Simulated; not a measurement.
## Ti2CF2 MXene monolayer: dipole of the cell against applied field, fitted and tested on a withheld row

System: Ti2CF2 MXene monolayer, 2 F, 2 Ti and 1 C in the cell. Cell as run: a = 3.030, b = 3.030, c = 22.790 Å, angles 90.0, 90.0, 120.0°, 5 atoms. From the study “Ti2CF2 MXene monolayer in a perpendicular field”.

Method: plane-wave DFT, PBE-D3(BJ), built-in PAW; response to a field along the normal, atoms held. The program's warnings: xc potential rough in thin density. There is no gap over 0.03 eV, with or without the field. The first relaxation ran with spin and lost its moment, and the later runs have none; other magnetic states were not tried.

Computed values, one withheld:

| applied field (V/Å) | dipole of the cell (e·Å) |
| --- | --- |
| -0.2 | ? |
| -0.1 | -0.0221 |
| 0 | 0.0000 |
| 0.1 | 0.0221 |
| 0.2 | 0.0443 |
| 0.35 | 0.0775 |

**Question.** Choose a law, fit it, and give the withheld dipole of the cell (applied field = -0.2 V/Å).

**Law.** In a weak field the induced dipole is proportional to the field, so the points should lie on a straight line whose intercept is the permanent dipole. In symbols, p = c0 + c1 F, with dipole of the cell in e·Å.

**Fit.** Least squares on 5 rows: the means are 0.11 for F and 0.02436 for the value; the sums about the means are Sxx = 0.122 and Sxy = 0.027007. So c1 = Sxy/Sxx = 0.221369 and c0 = 0.02436 − c1 × 0.11 = 9.4262e-6.

| applied field (V/Å) | computed | fit | computed − fit |
| --- | --- | --- | --- |
| -0.1 | -0.0221 | -0.02213 | 0.00003 |
| 0 | 0.0000 | 0.00001 | -0.00001 |
| 0.1 | 0.0221 | 0.02215 | -0.00005 |
| 0.2 | 0.0443 | 0.04428 | 0.00002 |
| 0.35 | 0.0775 | 0.07749 | 0.00001 |

The slope, 0.221 e Å²/V, is the response of the cell; times 14.40 eV Å it is a polarisability volume α of 3.19 Å³. Over the cell's area of 7.949 Å², 4πα/A = 5.04 Å, which in a slab model is d (1 − 1/ε).

**Prediction.** At applied field = -0.2 V/Å the law predicts -0.04426 e·Å. The computed value is -0.0443 e·Å, within one unit of its last digit of the prediction. The row lies beyond the fitted rows, so this is an extrapolation. The miss is of the size of the rounding of the printed values.

Wall times in the study that this comes from, which may hold more runs than are used here (PBE-D3(BJ), Ti2CF2, 5 atoms, k-mesh 18×18×1, cutoff 420 eV), all on 2 threads of Intel Xeon 6975P-C (Granite Rapids), shared host:

| run | runs | wall time |
| --- | --- | --- |
| SCF, bands and DOS | 2 | 26 to 27 s each |
| SCF and bands | 4 | 11 to 12 s each |

[Hosts, paths, dates, database ids (printed as entryN), source tags and the programs' standing remarks are cut or masked in the printed files.]

[Maps of the electrostatic potential energy from the program leave out the sawtooth potential of an applied field or a dipole correction, so their vacuum need not be flat; planar profiles and work functions include it.]
